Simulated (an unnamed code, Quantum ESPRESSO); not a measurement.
# Complex bands of BaZrO3, cubic perovskite type, lattice constant set to 4.186 Å, part 2 of 4

How good a tunnel barrier is BaZrO3, cubic perovskite type, lattice constant set to 4.186 Å?

Quantum ESPRESSO 7.5; plane-wave DFT, LDA, PseudoDojo norm-conserving pseudopotentials; cross-check by the unnamed code with PAW datasets.

So far. Step 2 (Ground state): The run needed 14 iterations to bring the estimated error under 1e-09 Ry.

### 3. Complex band structure

Level of this step: complex band structure by pwcond; plane-wave DFT, LDA, PseudoDojo norm-conserving pseudopotentials (Quantum ESPRESSO).

ikind = 0 solves one period of the crystal for all kz, real and complex, at each energy and k across. ewind and epsproj trim the two-dimensional plane-wave basis; nz1 sets the subslabs.

cbs.in

```
&inputcond
  outdir = './out'
  prefixl = 'scf'
  band_file = 'cbs'
  ikind = 0
  ewind = 4.0
  epsproj = 1e-05
  nz1 = 7
  energy0 = 4.93
  denergy = -0.17
/
4
  0.00000000 0.00000000 1.00000000
  0.50000000 0.00000000 1.00000000
  0.50000000 0.50000000 1.00000000
  0.25000000 0.00000000 1.00000000
42
```

On the command line:

```console
$ OMP_NUM_THREADS=1 mpirun -n 2 pwcond.x -in cbs.in > cbs.out
```

Log:

```text
[banner, memory and clock lines left out]
Program PWCOND v.7.5 starts

          URL

     ./out/scf.save/

     IMPORTANT: XC functional enforced from input :
     Exchange-correlation= PW
                           (   1   4   0   0   0   0   0)
     Any further DFT definition will be discarded
     Please, verify this is what you really want

     Check: negative core charge=   -0.000003
     Reading collected, re-writing distributed wavefunctions

===== INPUT FILE containing the left lead =====

     GEOMETRY:

     lattice parameter (alat)  =       7.9104  a.u.
     the volume                =     494.9875 (a.u.)^3
     the cross section         =      62.5743 (a.u.)^2
     l of the unit cell        =       1.0000 (alat)
     number of atoms/cell      =            5
     number of atomic types    =            3

     crystal axes: (cart. coord. in units of alat)
               a(1) = (  1.0000  0.0000  0.0000 )
               a(2) = (  0.0000  1.0000  0.0000 )
               a(3) = (  0.0000  0.0000  1.0000 )

   Cartesian axes

     site n.     atom                  positions (alat units)
          1        Ba     tau(  1)=(  0.0000  0.0000  1.0000  )
          2        O      tau(  2)=(  0.5000  0.5000  1.0000  )
          3        Zr     tau(  3)=(  0.5000  0.5000  0.5000  )
          4        O      tau(  4)=(  0.5000  0.0000  0.5000  )
          5        O      tau(  5)=(  0.0000  0.5000  0.5000  )

     nr1s                      =           45
     nr2s                      =           45
     nr3s                      =           45
     nr1sx                     =           45
     nr2sx                     =           45
     nr3sx                     =           45
     nr1                       =           45
     nr2                       =           45
     nr3                       =           45
     nr1x                      =           45
     nr2x                      =           45
     nr3x                      =           45

 _______________________________
  Radii of nonlocal spheres:

     type       ibeta     ang. mom.          radius (alat units)
       Ba         1         0                    0.2667
       Ba         2         0                    0.2705
       Ba         3         1                    0.2402
       Ba         4         1                    0.2440
       Ba         5         2                    0.2731
       Ba         6         2                    0.2769
       O          1         0                    0.1694
       O          2         0                    0.1707
       O          3         1                    0.1820
       O          4         1                    0.1833
       O          5         2                    0.1719
       Zr         1         0                    0.1909
       Zr         2         0                    0.1972
       Zr         3         1                    0.1947
       Zr         4         1                    0.1972
       Zr         5         2                    0.1947
       Zr         6         2                    0.1922
----- General information -----

----- Complex band structure calculation -----

     nrx                       =           45
     nry                       =           45
     nz1                       =            7

     energy0               =         4.9E+00
     denergy               =        -1.7E-01
     nenergy               =         42
     ecut2d                =         7.2E+01
     ewind                 =         4.0E+00
     epsproj               =         1.0E-05

     number of k_|| points=    4
                       cryst. coord.
        k(    1) = (   0.0000000   0.0000000), wk =   0.2500000
        k(    2) = (   0.5000000   0.0000000), wk =   0.2500000
        k(    3) = (   0.5000000   0.5000000), wk =   0.2500000
        k(    4) = (   0.2500000   0.0000000), wk =   0.2500000
----- Information about left lead -----

     nocros                   =           31
     noins                    =           44
     norb                     =          106
     norbf                    =          106
     nrz                      =           45

      iorb      type   ibeta   ang. mom.   m       position (alat)
        1        1       1        0        1   taunew(   1)=(  0.0000  0.0000  0.0000)
        2        1       2        0        1   taunew(   2)=(  0.0000  0.0000  0.0000)
        3        1       3        1        1   taunew(   3)=(  0.0000  0.0000  0.0000)
        4        1       3        1        2   taunew(   4)=(  0.0000  0.0000  0.0000)
        5        1       3        1        3   taunew(   5)=(  0.0000  0.0000  0.0000)
        6        1       4        1        1   taunew(   6)=(  0.0000  0.0000  0.0000)
        7        1       4        1        2   taunew(   7)=(  0.0000  0.0000  0.0000)
        8        1       4        1        3   taunew(   8)=(  0.0000  0.0000  0.0000)
        9        1       5        2        1   taunew(   9)=(  0.0000  0.0000  0.0000)
       10        1       5        2        2   taunew(  10)=(  0.0000  0.0000  0.0000)
       11        1       5        2        3   taunew(  11)=(  0.0000  0.0000  0.0000)
       12        1       5        2        4   taunew(  12)=(  0.0000  0.0000  0.0000)
       13        1       5        2        5   taunew(  13)=(  0.0000  0.0000  0.0000)
       14        1       6        2        1   taunew(  14)=(  0.0000  0.0000  0.0000)
       15        1       6        2        2   taunew(  15)=(  0.0000  0.0000  0.0000)
       16        1       6        2        3   taunew(  16)=(  0.0000  0.0000  0.0000)
       17        1       6        2        4   taunew(  17)=(  0.0000  0.0000  0.0000)
       18        1       6        2        5   taunew(  18)=(  0.0000  0.0000  0.0000)
       19        2       1        0        1   taunew(  19)=(  0.5000  0.5000  0.0000)
       20        2       2        0        1   taunew(  20)=(  0.5000  0.5000  0.0000)
       21        2       3        1        1   taunew(  21)=(  0.5000  0.5000  0.0000)
       22        2       3        1        2   taunew(  22)=(  0.5000  0.5000  0.0000)
       23        2       3        1        3   taunew(  23)=(  0.5000  0.5000  0.0000)
       24        2       4        1        1   taunew(  24)=(  0.5000  0.5000  0.0000)
       25        2       4        1        2   taunew(  25)=(  0.5000  0.5000  0.0000)
       26        2       4        1        3   taunew(  26)=(  0.5000  0.5000  0.0000)
       27        2       5        2        1   taunew(  27)=(  0.5000  0.5000  0.0000)
       28        2       5        2        2   taunew(  28)=(  0.5000  0.5000  0.0000)
       29        2       5        2        3   taunew(  29)=(  0.5000  0.5000  0.0000)
[...]
42        3       5        2        3   taunew(  42)=(  0.5000  0.5000  0.5000)
       43        3       5        2        4   taunew(  43)=(  0.5000  0.5000  0.5000)
       44        3       5        2        5   taunew(  44)=(  0.5000  0.5000  0.5000)
       45        3       6        2        1   taunew(  45)=(  0.5000  0.5000  0.5000)
       46        3       6        2        2   taunew(  46)=(  0.5000  0.5000  0.5000)
       47        3       6        2        3   taunew(  47)=(  0.5000  0.5000  0.5000)
       48        3       6        2        4   taunew(  48)=(  0.5000  0.5000  0.5000)
       49        3       6        2        5   taunew(  49)=(  0.5000  0.5000  0.5000)
       50        2       1        0        1   taunew(  50)=(  0.5000  0.0000  0.5000)
       51        2       2        0        1   taunew(  51)=(  0.5000  0.0000  0.5000)
       52        2       3        1        1   taunew(  52)=(  0.5000  0.0000  0.5000)
       53        2       3        1        2   taunew(  53)=(  0.5000  0.0000  0.5000)
       54        2       3        1        3   taunew(  54)=(  0.5000  0.0000  0.5000)
       55        2       4        1        1   taunew(  55)=(  0.5000  0.0000  0.5000)
       56        2       4        1        2   taunew(  56)=(  0.5000  0.0000  0.5000)
       57        2       4        1        3   taunew(  57)=(  0.5000  0.0000  0.5000)
       58        2       5        2        1   taunew(  58)=(  0.5000  0.0000  0.5000)
       59        2       5        2        2   taunew(  59)=(  0.5000  0.0000  0.5000)
       60        2       5        2        3   taunew(  60)=(  0.5000  0.0000  0.5000)
       61        2       5        2        4   taunew(  61)=(  0.5000  0.0000  0.5000)
       62        2       5        2        5   taunew(  62)=(  0.5000  0.0000  0.5000)
       63        2       1        0        1   taunew(  63)=(  0.0000  0.5000  0.5000)
       64        2       2        0        1   taunew(  64)=(  0.0000  0.5000  0.5000)
       65        2       3        1        1   taunew(  65)=(  0.0000  0.5000  0.5000)
       66        2       3        1        2   taunew(  66)=(  0.0000  0.5000  0.5000)
       67        2       3        1        3   taunew(  67)=(  0.0000  0.5000  0.5000)
       68        2       4        1        1   taunew(  68)=(  0.0000  0.5000  0.5000)
       69        2       4        1        2   taunew(  69)=(  0.0000  0.5000  0.5000)
       70        2       4        1        3   taunew(  70)=(  0.0000  0.5000  0.5000)
       71        2       5        2        1   taunew(  71)=(  0.0000  0.5000  0.5000)
       72        2       5        2        2   taunew(  72)=(  0.0000  0.5000  0.5000)
       73        2       5        2        3   taunew(  73)=(  0.0000  0.5000  0.5000)
       74        2       5        2        4   taunew(  74)=(  0.0000  0.5000  0.5000)
       75        2       5        2        5   taunew(  75)=(  0.0000  0.5000  0.5000)
       76        1       1        0        1   taunew(  76)=(  0.0000  0.0000  1.0000)
       77        1       2        0        1   taunew(  77)=(  0.0000  0.0000  1.0000)
       78        1       3        1        1   taunew(  78)=(  0.0000  0.0000  1.0000)
       79        1       3        1        2   taunew(  79)=(  0.0000  0.0000  1.0000)
       80        1       3        1        3   taunew(  80)=(  0.0000  0.0000  1.0000)
       81        1       4        1        1   taunew(  81)=(  0.0000  0.0000  1.0000)
       82        1       4        1        2   taunew(  82)=(  0.0000  0.0000  1.0000)
       83        1       4        1        3   taunew(  83)=(  0.0000  0.0000  1.0000)
       84        1       5        2        1   taunew(  84)=(  0.0000  0.0000  1.0000)
       85        1       5        2        2   taunew(  85)=(  0.0000  0.0000  1.0000)
       86        1       5        2        3   taunew(  86)=(  0.0000  0.0000  1.0000)
       87        1       5        2        4   taunew(  87)=(  0.0000  0.0000  1.0000)
       88        1       5        2        5   taunew(  88)=(  0.0000  0.0000  1.0000)
       89        1       6        2        1   taunew(  89)=(  0.0000  0.0000  1.0000)
       90        1       6        2        2   taunew(  90)=(  0.0000  0.0000  1.0000)
       91        1       6        2        3   taunew(  91)=(  0.0000  0.0000  1.0000)
       92        1       6        2        4   taunew(  92)=(  0.0000  0.0000  1.0000)
       93        1       6        2        5   taunew(  93)=(  0.0000  0.0000  1.0000)
       94        2       1        0        1   taunew(  94)=(  0.5000  0.5000  1.0000)
       95        2       2        0        1   taunew(  95)=(  0.5000  0.5000  1.0000)
       96        2       3        1        1   taunew(  96)=(  0.5000  0.5000  1.0000)
       97        2       3        1        2   taunew(  97)=(  0.5000  0.5000  1.0000)
       98        2       3        1        3   taunew(  98)=(  0.5000  0.5000  1.0000)
       99        2       4        1        1   taunew(  99)=(  0.5000  0.5000  1.0000)
      100        2       4        1        2   taunew( 100)=(  0.5000  0.5000  1.0000)
      101        2       4        1        3   taunew( 101)=(  0.5000  0.5000  1.0000)
      102        2       5        2        1   taunew( 102)=(  0.5000  0.5000  1.0000)
      103        2       5        2        2   taunew( 103)=(  0.5000  0.5000  1.0000)
      104        2       5        2        3   taunew( 104)=(  0.5000  0.5000  1.0000)
      105        2       5        2        4   taunew( 105)=(  0.5000  0.5000  1.0000)
      106        2       5        2        5   taunew( 106)=(  0.5000  0.5000  1.0000)
 ngper, shell number =          357          49
 ngper, n2d =          357         129
---  E-Ef =    4.9300000  k =    0.0000000   0.0000000
---  ie =          1  ik =          1
 Nchannels of the left tip =            4
 Right moving states:
   k1(2pi/a)   k2(2pi/a)   E-Ef (eV)
   0.1433053   0.0000000   4.9300000
   0.1451849   0.0000000   4.9300000
   0.3250459  -0.0000000   4.9300000
   0.3250459  -0.0000000   4.9300000
 Left moving states:
   k1(2pi/a)   k2(2pi/a)   E-Ef (eV)
  -0.1433053   0.0000000   4.9300000
  -0.1451849   0.0000000   4.9300000
  -0.3250459  -0.0000000   4.9300000
  -0.3250459  -0.0000000   4.9300000

---  E-Ef =    4.7600000  k =    0.0000000   0.0000000
---  ie =          2  ik =          1
 Nchannels of the left tip =            4
 Right moving states:
   k1(2pi/a)   k2(2pi/a)   E-Ef (eV)
   0.1002085   0.0000000   4.7600000
   0.1008303   0.0000000   4.7600000
   0.3022700  -0.0000000   4.7600000
   0.3022700  -0.0000000   4.7600000
 Left moving states:
   k1(2pi/a)   k2(2pi/a)   E-Ef (eV)
  -0.1002085   0.0000000   4.7600000
  -0.1008303   0.0000000   4.7600000
  -0.3022700  -0.0000000   4.7600000
  -0.3022700  -0.0000000   4.7600000
[... further energies and points left out ...]
---  E-Ef =   -1.8700000  k =    0.2500000   0.0000000
---  ie =         41  ik =          4
 Nchannels of the left tip =            4
 Right moving states:
   k1(2pi/a)   k2(2pi/a)   E-Ef (eV)
  -0.0912770   0.0000000  -1.8700000
  -0.1512679   0.0000000  -1.8700000
  -0.2593177   0.0000000  -1.8700000
  -0.3047687  -0.0000000  -1.8700000
 Left moving states:
   k1(2pi/a)   k2(2pi/a)   E-Ef (eV)
   0.0912770   0.0000000  -1.8700000
   0.1512679   0.0000000  -1.8700000
   0.2593177   0.0000000  -1.8700000
   0.3047687  -0.0000000  -1.8700000

---  E-Ef =   -2.0400000  k =    0.2500000   0.0000000
---  ie =         42  ik =          4
 Nchannels of the left tip =            4
 Right moving states:
   k1(2pi/a)   k2(2pi/a)   E-Ef (eV)
  -0.1303744   0.0000000  -2.0400000
  -0.1895070   0.0000000  -2.0400000
  -0.3734837   0.0000000  -2.0400000
  -0.4184652  -0.0000000  -2.0400000
 Left moving states:
   k1(2pi/a)   k2(2pi/a)   E-Ef (eV)
   0.1303744   0.0000000  -2.0400000
   0.1895070   0.0000000  -2.0400000
   0.3734837   0.0000000  -2.0400000
   0.4184652   0.0000000  -2.0400000

Note: The following floating-point exceptions are signalling: IEEE_UNDERFLOW_FLAG IEEE_DENORMAL
Note: The following floating-point exceptions are signalling: IEEE_UNDERFLOW_FLAG IEEE_DENORMAL
```

Numbers from this step:

- peak of the smallest κ at the zone centre: 0.285 Å⁻¹
- energy of the peak at the zone centre: 1.87 eV
- peak of the smallest κ at (1/2, 0): 0.317 Å⁻¹
- peak of the smallest κ at (1/4, 0): 0.305 Å⁻¹

K across = (0, 0) in the cell's reciprocal vectors; values within 0.0025 1/Å of each other count once, columns are sorted by size at each energy, a dash where no further value was kept. The Im kz of the slowest decaying states by energy, zero at the highest filled level of the SCF mesh:

| energy (eV) | decay 1 (Å⁻¹) | decay 2 (Å⁻¹) | decay 3 (Å⁻¹) |
| --- | --- | --- | --- |
| -2.04 | 0.257 | 0.319 | 0.343 |
| -1.87 | 0.152 | 0.185 | 0.218 |
| -1.53 | 0.818 | 1.31 | 1.50 |
| -1.36 | 0.094 | 0.809 | 1.29 |
| -1.02 | 0.239 | 0.429 | 0.792 |
| -0.85 | 0.115 | 0.19 | 0.283 |
| -0.68 | 0.203 | 0.265 | 0.319 |
| -0.34 | 0.297 | 0.345 | 0.349 |
| -0.17 | 0.021 | 0.339 | 0.376 |
| 0.00 | 0.108 | 0.183 | 0.391 |
| 0.17 | 0.148 | 0.265 | 0.413 |
| 0.34 | 0.176 | 0.294 | 0.426 |
| 0.68 | 0.216 | 0.316 | 0.444 |
| 0.85 | 0.231 | 0.32 | 0.449 |
| 1.02 | 0.244 | 0.32 | 0.453 |
| 1.36 | 0.265 | 0.313 | 0.455 |
| 1.53 | 0.273 | 0.306 | 0.454 |
| 1.87 | 0.285 | 0.448 | 0.464 |
| 2.04 | 0.272 | 0.293 | 0.443 |
| 2.21 | 0.255 | 0.297 | 0.436 |
| 2.55 | 0.21 | 0.304 | 0.419 |
| 2.72 | 0.179 | 0.306 | 0.409 |
| 3.06 | 0.071 | 0.19 | 0.308 |
| 3.23 | 0.309 | 0.367 | 0.381 |
| 3.57 | 0.094 | 0.307 | 0.328 |
| 3.74 | 0.262 | 0.304 | 0.313 |
| 3.91 | 0.277 | 0.283 | 0.301 |
| 4.25 | 0.202 | 0.205 | 0.291 |
| 4.42 | 0.145 | 0.284 | 0.417 |
| 4.76 | 0.264 | 0.387 | 0.455 |
| 4.93 | 0.249 | 0.372 | 0.46 |

K across = (0, 0) in the cell's reciprocal vectors. Table of Re kz of states that move upwards by energy, zero at the highest filled level of the SCF mesh:

| energy (eV) | channel 1 (Å⁻¹) | channel 2 (Å⁻¹) | channel 3 (Å⁻¹) | channel 4 (Å⁻¹) | channel 5 = channel 6 (Å⁻¹) | channel 7 (Å⁻¹) |
| --- | --- | --- | --- | --- | --- | --- |
| -2.04 | -0.289 | - | - | - | - | - |
| -1.70 | -0.724 | -0.605 | -0.592 | -0.592 | -0.566 | -0.195 |
| -1.53 | -0.493 | -0.486 | -0.446 | -0.446 | -0.368 | -0.122 |
| -1.19 | -0.355 | -0.250 | -0.250 | -0.244 | - | - |
| -0.85 | -0.255 | - | - | - | - | - |
| -0.68 | -0.210 | - | - | - | - | - |
| -0.34 | -0.111 | - | - | - | - | - |
| -0.17 | -0.284 | -0.284 | - | - | - | - |
| 0.00 | - | - | - | - | - | - |
| 0.17 | - | - | - | - | - | - |
| 0.51 | - | - | - | - | - | - |
| 0.68 | - | - | - | - | - | - |
| 1.02 | - | - | - | - | - | - |
| 1.36 | - | - | - | - | - | - |
| 1.53 | - | - | - | - | - | - |
| 1.87 | - | - | - | - | - | - |
| 2.21 | - | - | - | - | - | - |
| 2.38 | - | - | - | - | - | - |
| 2.72 | - | - | - | - | - | - |
| 3.06 | - | - | - | - | - | - |
| 3.23 | 0.100 | 0.100 | 0.274 | - | - | - |
| 3.57 | 0.209 | 0.209 | - | - | - | - |
| 3.74 | 0.249 | 0.249 | - | - | - | - |
| 4.08 | 0.321 | 0.321 | - | - | - | - |
| 4.42 | 0.388 | 0.388 | - | - | - | - |
| 4.59 | 0.00967 | 0.00997 | 0.420 | 0.420 | - | - |
| 4.93 | 0.215 | 0.218 | 0.488 | 0.488 | - | - |

K across = (1/2, 0) in the cell's reciprocal vectors; values within 0.0025 1/Å of each other count once, columns are sorted by size at each energy, a dash where no further value was kept. Im kz of the slowest decaying states against energy, zero at the highest filled level of the SCF mesh:

| energy (eV) | decay 1 (Å⁻¹) | decay 2 (Å⁻¹) | decay 3 (Å⁻¹) |
| --- | --- | --- | --- |
| -2.04 | 0.272 | 0.314 | 1.06 |
| -1.87 | 0.111 | 0.133 | 0.254 |
| -1.53 | 0.179 | 0.186 | 0.381 |
| -1.36 | 0.161 | 0.275 | 0.475 |
| -1.02 | 0.376 | 0.752 | 0.939 |
| -0.85 | 0.157 | 0.41 | 0.707 |
| -0.68 | 0.121 | 0.252 | 0.284 |
| -0.34 | 0.08 | 0.308 | 0.407 |
| -0.17 | 0.133 | 0.205 | 0.358 |
| 0.00 | 0.152 | 0.167 | 0.27 |
| 0.17 | 0.193 | 0.306 | 0.366 |
| 0.34 | 0.213 | 0.328 | 0.467 |
| 0.68 | 0.246 | 0.352 | 0.552 |
| 0.85 | 0.258 | 0.358 | 0.559 |
| 1.02 | 0.27 | 0.36 | 0.564 |
| 1.36 | 0.288 | 0.358 | 0.573 |
| 1.53 | 0.296 | 0.354 | 0.576 |
| 1.87 | 0.309 | 0.339 | 0.58 |
| 2.04 | 0.315 | 0.329 | 0.58 |
| 2.21 | 0.317 | 0.58 | 0.59 |
| 2.55 | 0.285 | 0.327 | 0.579 |
| 2.72 | 0.264 | 0.329 | 0.577 |
| 3.06 | 0.211 | 0.334 | 0.563 |
| 3.23 | 0.173 | 0.335 | 0.554 |
| 3.57 | 0.336 | 0.532 | 0.56 |
| 3.74 | 0.335 | 0.519 | 0.555 |
| 3.91 | 0.334 | 0.505 | 0.55 |
| 4.25 | 0.331 | 0.472 | 0.538 |
| 4.42 | 0.329 | 0.452 | 0.531 |
| 4.76 | 0.323 | 0.405 | 0.507 |
| 4.93 | 0.319 | 0.376 | 0.488 |

K across = (1/2, 1/2) in the cell's reciprocal vectors; values within 0.0025 1/Å of each other count once, columns are sorted by size at each energy, a dash where no further value was kept. Im kz of the slowest decaying states against energy, zero at the highest filled level of the SCF mesh:

| energy (eV) | decay 1 (Å⁻¹) | decay 2 (Å⁻¹) | decay 3 (Å⁻¹) |
| --- | --- | --- | --- |
| -2.04 | 0.27 | 0.499 | 0.934 |
| -1.87 | 0.314 | 0.519 | 0.946 |
| -1.70 | 0.35 | 0.527 | 0.955 |
| -1.53 | 0.381 | 0.414 | 0.638 |
| -1.36 | 0.346 | 0.409 | 0.687 |
| -1.02 | 0.168 | 0.455 | 0.748 |
| -0.85 | 0.476 | 0.769 | 0.976 |
| -0.68 | 0.076 | 0.494 | 0.787 |
| -0.51 | 0.126 | 0.512 | 0.801 |
| -0.34 | 0.16 | 0.528 | 0.813 |
| -0.17 | 0.186 | 0.543 | 0.766 |
| 0.00 | 0.207 | 0.557 | 0.621 |
| 0.17 | 0.181 | 0.225 | 0.268 |
| 0.34 | 0.241 | 0.249 | 0.412 |
| 0.68 | 0.267 | 0.331 | 0.606 |
| 0.85 | 0.278 | 0.359 | 0.617 |
| 1.02 | 0.288 | 0.382 | 0.627 |
| 1.19 | 0.297 | 0.401 | 0.637 |
| 1.36 | 0.304 | 0.416 | 0.646 |
| 1.53 | 0.311 | 0.429 | 0.655 |
| 1.70 | 0.318 | 0.44 | 0.663 |
| 1.87 | 0.323 | 0.448 | 0.671 |
| 2.04 | 0.328 | 0.455 | 0.679 |
| 2.21 | 0.332 | 0.46 | 0.686 |
| 2.55 | 0.339 | 0.466 | 0.698 |
| 2.72 | 0.342 | 0.467 | 0.704 |
| 2.89 | 0.344 | 0.466 | 0.709 |
| 3.06 | 0.346 | 0.464 | 0.713 |
| 3.23 | 0.347 | 0.461 | 0.707 |
| 3.40 | 0.347 | 0.457 | 0.689 |
| 3.57 | 0.348 | 0.451 | 0.669 |
| 3.74 | 0.347 | 0.444 | 0.648 |
| 3.91 | 0.347 | 0.436 | 0.626 |
| 4.25 | 0.344 | 0.416 | 0.575 |
| 4.42 | 0.341 | 0.404 | 0.547 |
| 4.59 | 0.339 | 0.39 | 0.515 |
| 4.76 | 0.335 | 0.374 | 0.48 |
| 4.93 | 0.331 | 0.356 | 0.441 |

[end of part 2 of 4]

[Logs are printed without paths, hosts, clocks, repeated set-up lines and the standing remarks that a program may print on its own settings, such as how far it seeks lower states.]

[Hosts, paths, dates, database ids (printed as entryN), source tags and the programs' standing remarks are cut or masked in the printed files.]

[Maps of the electrostatic potential energy from the unnamed code leave out the sawtooth potential of an applied field or a dipole correction, so their vacuum need not be flat; planar profiles and work functions include it.]
